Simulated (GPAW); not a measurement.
# Near-edge structure at the F K edge of LiHF2 (R-3m)

What does one-electron theory with a core hole give for the F K edge of LiHF2 (R-3m)?

Program: GPAW 26.7.0. Level of theory: X-ray absorption from dipole matrix elements to empty bands, plane-wave PAW LDA. Results are calculated unless marked as measured.

**1. Set-up**

It takes space group R-3m (No. 166, trigonal). The conventional cell has a = 2.934 Å, b = 2.934 Å, c = 13.100 Å, α = 90.00°, β = 90.00°, γ = 120.00°. Nearest to F lie 1 H at 1.14 Å and 3 Li at 1.99 Å. Nearest to Li lie 6 F at 1.99 Å. Nearest to H lie 2 F at 1.14 Å. Farther neighbours and most contacts between anions are not listed.

As a file:

```
F Li H
1.0
     1.46698    0.84696    4.36669
    -1.46698    0.84696    4.36669
     0.00000   -1.69393    4.36669
F Li H
2 1 1
Direct
  0.58670 0.58670 0.58670
  0.41330 0.41330 0.41330
  0.00000 0.00000 0.00000
  0.50000 0.50000 0.50000
```

**2. Ground state of the crystal**

The ground state comes first: it tells whether the system has a gap, which decides how the excited electron is treated.

scf.py

```python
import numpy as np
from ase import Atoms
from ase.parallel import parprint, paropen
from gpaw import GPAW, PW, FermiDirac, Mixer, MixerDif, setup_paths
from gpaw.test import gen
setup_paths.insert(0, '.')
gen('F', name='nch1s', xcname='LDA', corehole=(1, 0, 0), write_xml=True)
from gpaw.mpi import world
world.barrier()

atoms = Atoms('F2LiH',
    cell=[[1.46698359, 0.84696337, 4.36668872],
     [-1.46698359, 0.84696337, 4.36668872],
     [0, -1.69392674, 4.36668872]],
    scaled_positions=[[0.58669812, 0.58669812, 0.58669812],
     [0.41330188, 0.41330188, 0.41330188],
     [0, 0, 0],
     [0.5, 0.5, 0.5]],
    pbc=True)
atoms.calc = calc = GPAW(legacy_gpaw=True, mode=PW(500), xc='LDA', setups={0: 'nch1s'},
    kpts={'size': (10, 10, 10), 'gamma': True}, occupations=FermiDirac(0.05),
    charge=0, mixer=Mixer(0.1, 5, 50), maxiter=150,
    convergence={'density': 0.0001}, txt='scf.txt')
energy = atoms.get_potential_energy() + calc.get_reference_energy()
ef = calc.get_fermi_level()
out = dict(energy=energy, fermi=ef, forces=atoms.get_forces().tolist())
parprint(f'all-electron energy {energy:.4f} eV, Fermi level {ef:.4f} eV')
ev = np.array([[calc.get_eigenvalues(k, s) for k in range(len(calc.get_ibz_k_points()))] for s in range(calc.get_number_of_spins())])
out['homo'], out['lumo'], out['counts'] = ev[ev < ef].max(), ev[ev > ef].min(), sorted(set((ev < ef).sum((0, 2)).tolist()))
out['filled'] = (ev[:, 0] < ef).sum(1).tolist()
import json
with paropen('out.json', 'w') as f:
    json.dump(out, f)
```

On the command line:

```bash
$ OMP_NUM_THREADS=1 mpirun -n 4 gpaw python scf.py
```

Numbers of over 12 decimals in the logs are rounded to 6 here.

Output:

```text
Input parameters:
  convergence: {density: 0.0001}
  kpts: {gamma: True,
         size: (10, 10, 10)}
  maxiter: 150
  mixer: {backend: pulay,
          beta: 0.1,
          method: separate,
          nmaxold: 5,
          weight: 50}
  mode: {ecut: 500.0,
         name: pw}
  occupations: {fixmagmom: False,
                name: fermi-dirac,
                width: 0.05}
  setups: {0: nch1s}

Initialize ...

[... PAW data sets ...]

Reference energy: -5609.655335  # eV

Spin-paired calculation

[... convergence settings ...]
Symmetries present (total): 6
  [... symmetry matrices ...]

1000 k-points: 10 x 10 x 10 Monkhorst-Pack grid + [1/20,1/20,1/20]
116 k-points in the irreducible part of the Brillouin zone
       k-points in crystal coordinates                weights
   0:     0.00000000    0.00000000    0.00000000          1/1000
   1:     0.10000000    0.00000000   -0.10000000          6/1000
   2:     0.10000000    0.00000000    0.00000000          6/1000
   3:     0.10000000    0.10000000   -0.10000000          6/1000
   4:     0.10000000    0.10000000    0.00000000          6/1000
   5:     0.10000000    0.10000000    0.10000000          2/1000
   6:     0.20000000   -0.10000000   -0.10000000          6/1000
   7:     0.20000000    0.00000000   -0.20000000          6/1000
   8:     0.20000000    0.00000000   -0.10000000         12/1000
   9:     0.20000000    0.00000000    0.00000000          6/1000
          ...
 115:     0.50000000    0.50000000    0.50000000          1/1000

Wave functions: Plane wave expansion
  Cutoff energy: 500.000 eV
  Number of coefficients (min, max): 814, 861
  Pulay-stress correction: 0.000000 eV/Ang^3 (de/decut=0.000000)
  Using FFTW library
  Wavefunction extrapolation:
    Improved wavefunction reuse through dual PAW basis

Occupation numbers: Fermi-Dirac:
  width: 0.0500  # eV

Eigensolver
   Davidson(niter=2)

Densities:
  Coarse grid: 25*25*25 grid
  Fine grid: 50*50*50 grid
  Total Charge: 0.000000

Density mixing:
  Method: separate
  Backend: pulay
  Linear mixing parameter: 0.1
  old densities: 5
  Width of damping distribution: 1.1
  Damping of long wavelength oscillations: 50

[... Hamiltonian set-up ...]
Number of atoms: 4
Number of atomic orbitals: 13
Number of bands in calculation: 13
Number of valence electrons: 16
Bands to converge: occupied

... initialized

Initializing position-dependent things.

Density initialized from atomic densities
Creating initial wave functions:
  13 bands from LCAO basis set

       F

       H
       F

       Li

Atomic positions and initial magnetic moments

Positions:
   0 F      0.000000    0.000000    7.685784    ( 0.0000,  0.0000,  0.0000)
   1 F     -0.000000   -0.000000    5.414282    ( 0.0000,  0.0000,  0.0000)
   2 Li     0.000000    0.000000    0.000000    ( 0.0000,  0.0000,  0.0000)
   3 H      0.000000    0.000000    6.550033    ( 0.0000,  0.0000,  0.0000)

Unit cell:
           periodic     x           y           z      points  spacing
  1. axis:    yes    1.466984    0.846963    4.366689    25     0.0998
  2. axis:    yes   -1.466984    0.846963    4.366689    25     0.0998
  3. axis:    yes    0.000000   -1.693927    4.366689    25     0.0998

  Lengths:   4.683733   4.683733   4.683733
  Angles:   36.505354  36.505354  36.505354

Effective grid spacing dv^(1/3) = 0.1277

iter:   1   -20.175792
iter:   2   -19.857626   -1.78  -1.12
iter:   3   -19.443355   -1.19  -1.20
iter:   4   -19.431831   -2.53  -1.47
iter:   5   -19.423291   -2.57  -1.88
iter:   6   -19.421002   -3.59  -2.36
iter:   7   -19.420587c  -4.44  -2.74
iter:   8   -19.420630c  -4.38  -3.11
iter:   9   -19.420554c  -4.82  -3.27
iter:  10   -19.420554c  -7.09  -4.59c
iter:  11   -19.420554c  -7.25  -4.62c
iter:  12   -19.420554c  -7.79c -4.59c

Converged after 12 iterations.

Dipole moment: (0.000000, -0.000000, 0.000000) |e|*Ang

Energy contributions relative to reference atoms: (reference = -5609.655335)

Kinetic:        +21.773326
Potential:      -22.312443
External:        +0.000000
XC:             -19.325545
Entropy (-ST):   -0.000000
Local:           +0.444108
SIC:             +0.000000
--------------------------
Free energy:    -19.420554
Extrapolated:   -19.420554

Showing only first 2 kpts
 Kpt  Band  Eigenvalues  Occupancy
  0     6     -2.63358    2.00000
  0     7     -2.63358    2.00000
  0     8      5.62705    0.00000
  0     9     10.31911    0.00000

  1     6     -2.73218    2.00000
  1     7     -2.67693    2.00000
  1     8      6.48457    0.00000
  1     9     11.29054    0.00000

Fermi level: 0.60248

Gap: 8.050 eV
Transition (v -> c):
  (s=0, k=83, n=7, [0.40, 0.40, 0.30]) -> (s=0, k=0, n=8, [0.00, 0.00, 0.00])
Direct/indirect transitions are different
Direct gap: 8.261 eV
Transition at: (s=0, k=0, n=7, [0.00, 0.00, 0.00])

Forces in eV/Ang:
  0 F     0.00000    0.00000    0.15888
  1 F     0.00000    0.00000   -0.15888
  2 Li    0.00000    0.00000    0.00000
  3 H     0.00000   -0.00000   -0.00000
Scalar-relativistic atomic LDA calculation for F (Fluorine, Z=9)
Core hole in 1s state (1s occupation: 2.0)
300 radial gridpoints.
|------------------------------------------------|
|------------------------------------------------|
[... the atom generator's iteration count ...]

Energy contributions:
-------------------------
Kinetic:      +98.924702
XC:            -9.628727
Potential:   -188.480882
-------------------------
Total:        -99.184907

state      eigenvalue         ekin         rmax
-----------------------------------------------
1s^2.0 :   -24.213779    36.855229        0.115
2s^2.0 :    -1.089490     4.159703        0.767
2p^5.0 :    -0.415007     3.378968        0.703
-----------------------------------------------
(units: Bohr and Hartree)

Generating PAW setup
Kinetic energy of the core from tauc = 73.784289
Cutoffs:
rc(s)=1.200
rc(p)=1.200
rc(d)=1.200
rc(vbar)=1.080
rc(comp)=1.200
rc(nct)=1.200

Kinetic energy of the core states: 73.710458
Charge: 0.0
Core electrons: 2.0
Valence electrons: 7.0
Pseudo-core charge: 0.000387
Shape function alpha=6.944
Pseudo-electron charge 6.013308
state    eigenvalue         norm
--------------------------------
2s(2) :    -1.089490     1.062936
*s    :    -0.089490
2p(5) :    -0.415007     0.777410
*p    :     0.584993
*d    :     0.000000
--------------------------------

Diagonalizing with gridspacing h=0.050

state   all-electron     PAW
-------------------------------
2s:      -1.089490    -1.091166
2p:      -0.415007    -0.417133
*d:                    0.051257
*f:                    0.077758
-------------------------------
all-electron energy -5629.0759 eV, Fermi level 0.6025 eV
```

Elapsed: 11 s, on 4 MPI ranks of Arm Neoverse V2, shared host; peak memory 0.19 GiB; 43 s of CPU time.

The mesh shows a gap of 8.05 eV, so the hole is first treated in a charged cell, without the excited electron.

**3. Spectrum without a core hole, F atom 1**

Without a hole the spectrum is the empty density of states of the right symmetry on the absorber, weighted by matrix elements. It needs only the small cell and serves as the baseline. The data set with a hole of occupation 0 only carries the core orbital.

The absorber has 1 H at 1.14 Å and 3 Li at 1.99 Å (distorted tetrahedral, site symmetry 3m).

xas.py

```python
import numpy as np
from ase import Atoms
from ase.parallel import parprint, paropen
from gpaw import GPAW, PW, FermiDirac, Mixer, MixerDif, setup_paths
from gpaw.test import gen
setup_paths.insert(0, '.')
gen('F', name='nch1s', xcname='LDA', corehole=(1, 0, 0), write_xml=True)
from gpaw.mpi import world
world.barrier()

atoms = Atoms('F2LiH',
    cell=[[1.46698359, 0.84696337, 4.36668872],
     [-1.46698359, 0.84696337, 4.36668872],
     [0, -1.69392674, 4.36668872]],
    scaled_positions=[[0.58669812, 0.58669812, 0.58669812],
     [0.41330188, 0.41330188, 0.41330188],
     [0, 0, 0],
     [0.5, 0.5, 0.5]],
    pbc=True)
atoms.calc = calc = GPAW(legacy_gpaw=True, mode=PW(500), xc='LDA', setups={0: 'nch1s'},
    kpts={'size': (10, 10, 10), 'gamma': True}, occupations=FermiDirac(0.02),
    charge=0, mixer=Mixer(0.1, 5, 50), maxiter=150,
    convergence={'density': 0.0001}, txt='scf.txt')
energy = atoms.get_potential_energy() + calc.get_reference_energy()
ef = calc.get_fermi_level()
out = dict(energy=energy, fermi=ef, forces=atoms.get_forces().tolist())
parprint(f'all-electron energy {energy:.4f} eV, Fermi level {ef:.4f} eV')
ev = np.array([[calc.get_eigenvalues(k, s) for k in range(len(calc.get_ibz_k_points()))] for s in range(calc.get_number_of_spins())])
out['homo'], out['lumo'], out['counts'] = ev[ev < ef].max(), ev[ev > ef].min(), sorted(set((ev < ef).sum((0, 2)).tolist()))
out['filled'] = (ev[:, 0] < ef).sum(1).tolist()

from ase.units import Ha
from gpaw.xas import dipole_matrix_elements
nb = int(calc.get_number_of_electrons() / 2) + 23
top = nb
nscf = calc.fixed_density(kpts={'size': (9, 9, 9), 'gamma': True},
    convergence={'eigenstates': 1.0}, txt='nscf.txt')
nscf.diagonalize_full_hamiltonian(nbands=nb)
cell = atoms.cell.array
ops = [cell.T @ U.T @ np.linalg.inv(cell.T) for U in nscf.wfs.kd.symmetry.op_scc]
filled = [8]  # bands filled in the ground state, by spin
E = np.arange(-25, 34, 0.1)
fwhm = np.interp(E, [4, 25], [0.9, 3.5])
Y, X, zero, highest = 0, 0, 1e9, 1e9
for spin in range(nscf.get_number_of_spins()):
    wfs = nscf.wfs
    A = dipole_matrix_elements(wfs.setups[0])
    eps = np.zeros((wfs.kd.nibzkpts, nb))
    d = np.zeros((3, A.shape[1], wfs.kd.nibzkpts, nb), complex)
    for kpt in wfs.kpt_u:
        if kpt.s == spin and 0 in kpt.P_ani:
            eps[kpt.k] = kpt.eps_n * Ha
            d[:, :, kpt.k] = (kpt.weight * wfs.nspins / 2) ** 0.5 * np.inner(A, kpt.P_ani[0])
    world.sum(eps)
    world.sum(d)
    T = np.einsum('amkn,bmkn->abkn', d, d.conj()).real
    T = sum(np.einsum('ai,ijkn,bj->abkn', R, T, R) for R in ops) / len(ops)
    empty = np.ones_like(eps, bool) & (np.arange(nb) >= filled[spin])
    zero, highest = min(zero, eps[empty].min()), min(highest, eps[:, top - 1].min())
    lines = [(eps, T, empty)] if spin == 0 else lines + [(eps, T, empty)]
for eps, T, empty in lines:
    f = np.einsum('aakn->akn', T).reshape(3, -1)
    x = eps.ravel() - zero
    w = np.interp(x, E, fwhm) / 2.35482
    g = np.exp(-0.5 * ((E[:, None] - x) / w) ** 2) / (w * (2 * np.pi) ** 0.5)
    Y = Y + (f * empty.ravel()) @ g.T
    X = X + (f * ~empty.ravel()) @ g.T
out.update(E=E.round(2).tolist(), xas=Y.tolist(), xes=X.tolist(), zero=zero, valid=highest - zero, nk=len(eps), nb=nb)
for i in range(0, len(E), 10):
    parprint(f'{E[i]:7.2f}', *(f'{v:10.3e}' for v in Y[:, i]))
import json
with paropen('out.json', 'w') as f:
    json.dump(out, f)
```

On the command line:

```bash
$ OMP_NUM_THREADS=1 mpirun -n 4 gpaw python xas.py
```

Output:

```text
Input parameters:
  convergence: {density: 0.0001}
  kpts: {gamma: True,
         size: (10, 10, 10)}
  maxiter: 150
  mixer: {backend: pulay,
          beta: 0.1,
          method: separate,
          nmaxold: 5,
          weight: 50}
  mode: {ecut: 500.0,
         name: pw}
  occupations: {fixmagmom: False,
                name: fermi-dirac,
                width: 0.02}
  setups: {0: nch1s}

Initialize ...

[...]
*p    :     0.584993
*d    :     0.000000
--------------------------------

Diagonalizing with gridspacing h=0.050

state   all-electron     PAW
-------------------------------
2s:      -1.089490    -1.091166
2p:      -0.415007    -0.417133
*d:                    0.051257
*f:                    0.077758
-------------------------------
all-electron energy -5629.0759 eV, Fermi level 0.6025 eV
[...]
32.00  3.730e-05  3.730e-05  3.056e-05
  33.00  4.234e-05  4.234e-05  3.242e-05
[key lines of the parts left out:]
Converged after 12 iterations.
Dipole moment: (0.000000, -0.000000, 0.000000) |e|*Ang
Free energy:    -19.420554
Fermi level: 0.60248
```

Run time: 48 s. Hardware: 4 MPI ranks; peak memory 0.29 GiB; 3.2 min of CPU time.

The F K spectrum, F atom 1, no core hole (energy from the lowest empty level; intensity scaled to a mean of 1 over the first 20 eV; polarised curves are means over the symmetry-equivalent atoms):

```
E (eV)  isotropic  ε ⊥ c  ε ∥ c
 -2.00       0.00   0.00   0.00
 -1.25       0.00   0.00   0.00
 -0.50       0.00   0.00   0.00
  0.25       0.05   0.03   0.09
  1.00       0.20   0.14   0.32
  1.75       0.36   0.31   0.44
  2.50       0.49   0.50   0.49
  3.25       0.62   0.66   0.52
  4.00       0.66   0.68   0.63
  4.75       0.86   0.88   0.81
  5.50       1.55   1.78   1.11
  6.25       1.57   1.85   1.01
  7.00       1.30   1.39   1.11
  7.75       2.13   1.90   2.59
  8.50       2.42   1.73   3.82
  9.25       2.33   1.28   4.41
 10.00       2.87   1.48   5.65
 10.75       2.73   1.83   4.52
 11.50       1.77   1.62   2.07
 12.25       0.81   0.87   0.69
 13.00       0.34   0.37   0.28
 13.75       0.29   0.33   0.22
 14.50       0.40   0.47   0.26
 15.25       0.51   0.59   0.35
 16.00       0.53   0.57   0.44
 16.75       0.46   0.45   0.46
 17.50       0.36   0.34   0.41
 18.25       0.31   0.30   0.34
 19.00       0.33   0.34   0.32
 19.75       0.39   0.42   0.34
 20.50       0.44   0.48   0.36
 21.25       0.47   0.52   0.38
 22.00       0.50   0.55   0.39
 22.75       0.54   0.59   0.43
 23.50       0.59   0.65   0.47
 24.25       0.65   0.72   0.50
 25.00       0.69   0.79   0.50
 25.75       0.73   0.86   0.47
 26.50       0.76   0.93   0.42
 27.25       0.79   0.99   0.40
 28.00       0.82   1.03   0.39
 28.75       0.81   1.01   0.41
 29.50       0.77   0.93   0.44
 30.25       0.71   0.82   0.49
 31.00       0.67   0.73   0.54
 31.75       0.67   0.71   0.58
```

Main maxima below 24 eV (height): 5.9 eV (1.75), 8.3 eV (2.45), 10.3 eV (2.96) and 15.7 eV (0.53). A K edge sees empty p states on the absorber.

The same matrix elements for filled bands give the F K emission of F atom 1 (ground-state approximation; energy from the lowest empty level, largest value 1):

```
E (eV)  emission
-24.00      0.00
-23.25      0.00
-22.50      0.00
-21.75      0.00
-21.00      0.00
-20.25      0.00
-19.50      0.00
-18.75      0.00
-18.00      0.00
-17.25      0.00
-16.50      0.00
-15.75      0.00
-15.00      0.00
-14.25      0.01
-13.50      0.16
-12.75      0.17
-12.00      0.01
-11.25      0.02
-10.50      0.25
 -9.75      0.57
 -9.00      0.94
 -8.25      0.69
 -7.50      0.06
 -6.75      0.00
 -6.00      0.00
 -5.25      0.00
 -4.50      0.00
 -3.75      0.00
 -3.00      0.00
 -2.25      0.00
 -1.50      0.00
 -0.75      0.00
  0.00      0.00
  0.75      0.00
  1.50      0.00
  2.25      0.00
  3.00      0.00
```

Emission maxima: -13.2 eV (0.22) and -8.8 eV (1.00).

**4. Reference energy of the supercell**

The photon energy needs a difference of total energies, so the cell and mesh of the coming hole run are first run without a hole.

scf.py, as its differences from that of step 2:

```diff
@@ -10,13 +10,37 @@
 
-atoms = Atoms('F2LiH',
-    cell=[[1.46698359, 0.84696337, 4.36668872],
-     [-1.46698359, 0.84696337, 4.36668872],
-     [0, -1.69392674, 4.36668872]],
-    scaled_positions=[[0.58669812, 0.58669812, 0.58669812],
-     [0.41330188, 0.41330188, 0.41330188],
+atoms = Atoms('F14Li7H7',
+    cell=[[4.40095076, -0.84696337, -4.36668872],
+     [-2.93396717, -3.38785348, -4.36668872],
+     [-1.46698359, 4.23481685, -4.36668872]],
+    scaled_positions=[[0.41330188, 0.41330188, 0.41330188],
+     [0.55615902, 0.98473045, 0.69901617],
+     [0.98473045, 0.69901617, 0.55615902],
+     [0.69901617, 0.55615902, 0.98473045],
+     [0.12758759, 0.27044474, 0.84187331],
+     [0.84187331, 0.12758759, 0.27044474],
+     [0.27044474, 0.84187331, 0.12758759],
+     [0.58669812, 0.58669812, 0.58669812],
+     [0.72955526, 0.15812669, 0.87241241],
+     [0.15812669, 0.87241241, 0.72955526],
+     [0.87241241, 0.72955526, 0.15812669],
+     [0.30098383, 0.44384098, 0.01526955],
+     [0.01526955, 0.30098383, 0.44384098],
+     [0.44384098, 0.01526955, 0.30098383],
      [0, 0, 0],
-     [0.5, 0.5, 0.5]],
+     [0.14285714, 0.57142857, 0.28571429],
+     [0.57142857, 0.28571429, 0.14285714],
+     [0.28571429, 0.14285714, 0.57142857],
+     [0.71428571, 0.85714286, 0.42857143],
+     [0.42857143, 0.71428571, 0.85714286],
+     [0.85714286, 0.42857143, 0.71428571],
+     [0.5, 0.5, 0.5],
+     [0.64285714, 0.07142857, 0.78571429],
+     [0.07142857, 0.78571429, 0.64285714],
+     [0.78571429, 0.64285714, 0.07142857],
+     [0.21428571, 0.35714286, 0.92857143],
+     [0.92857143, 0.21428571, 0.35714286],
+     [0.35714286, 0.92857143, 0.21428571]],
     pbc=True)
 atoms.calc = calc = GPAW(legacy_gpaw=True, mode=PW(500), xc='LDA', setups={0: 'nch1s'},
-    kpts={'size': (10, 10, 10), 'gamma': True}, occupations=FermiDirac(0.05),
+    kpts={'size': (3, 3, 3), 'gamma': True}, occupations=FermiDirac(0.02),
     charge=0, mixer=Mixer(0.1, 5, 50), maxiter=150,
```

On the command line:

```bash
$ OMP_NUM_THREADS=1 mpirun -n 4 gpaw python scf.py
```

Output:

```text
Input parameters:
  convergence: {density: 0.0001}
  kpts: {gamma: True,
         size: (3, 3, 3)}
  maxiter: 150
  mixer: {backend: pulay,
          beta: 0.1,
          method: separate,
          nmaxold: 5,
          weight: 50}
  mode: {ecut: 500.0,
         name: pw}
  occupations: {fixmagmom: False,
                name: fermi-dirac,
                width: 0.02}
  setups: {0: nch1s}

Initialize ...

[...]
--------------------------------
2s(2) :    -1.089490     1.062936
*s    :    -0.089490
2p(5) :    -0.415007     0.777410
*p    :     0.584993
*d    :     0.000000
--------------------------------

Diagonalizing with gridspacing h=0.050

state   all-electron     PAW
-------------------------------
2s:      -1.089490    -1.091166
2p:      -0.415007    -0.417133
*d:                    0.051257
*f:                    0.077758
-------------------------------
all-electron energy -39403.5261 eV, Fermi level 0.5864 eV
[key lines of the parts left out:]
Converged after 12 iterations.
Dipole moment: (-0.000000, 0.000000, 0.000000) |e|*Ang
Free energy:   -135.938691
Fermi level: 0.58637
```

Elapsed: 43 s, on 4 MPI ranks; peak memory 0.37 GiB.

Reference energy: -39403.526 eV with the cores included.

(Part 1 of 3 ends here.)

[Banner, clock and machine lines of the logs are left out without a mark of their own.]

[Logs are printed without paths, hosts, clocks, repeated set-up lines and the standing remarks that a program may print on its own settings, such as how far it seeks lower states.]

[Hosts, paths, dates, database ids (printed as entryN), source tags and the programs' standing remarks are cut or masked in the printed files.]

[Lists of maxima count a maximum above −3 eV only where it reaches 4 % of the highest in the window and stands out from its surroundings by 2 % of it (1.5 % where it reaches 55 %); shoulders and weaker maxima are passed over, and of the rest the first, up to two pre-edge ones and the few strongest are named.]
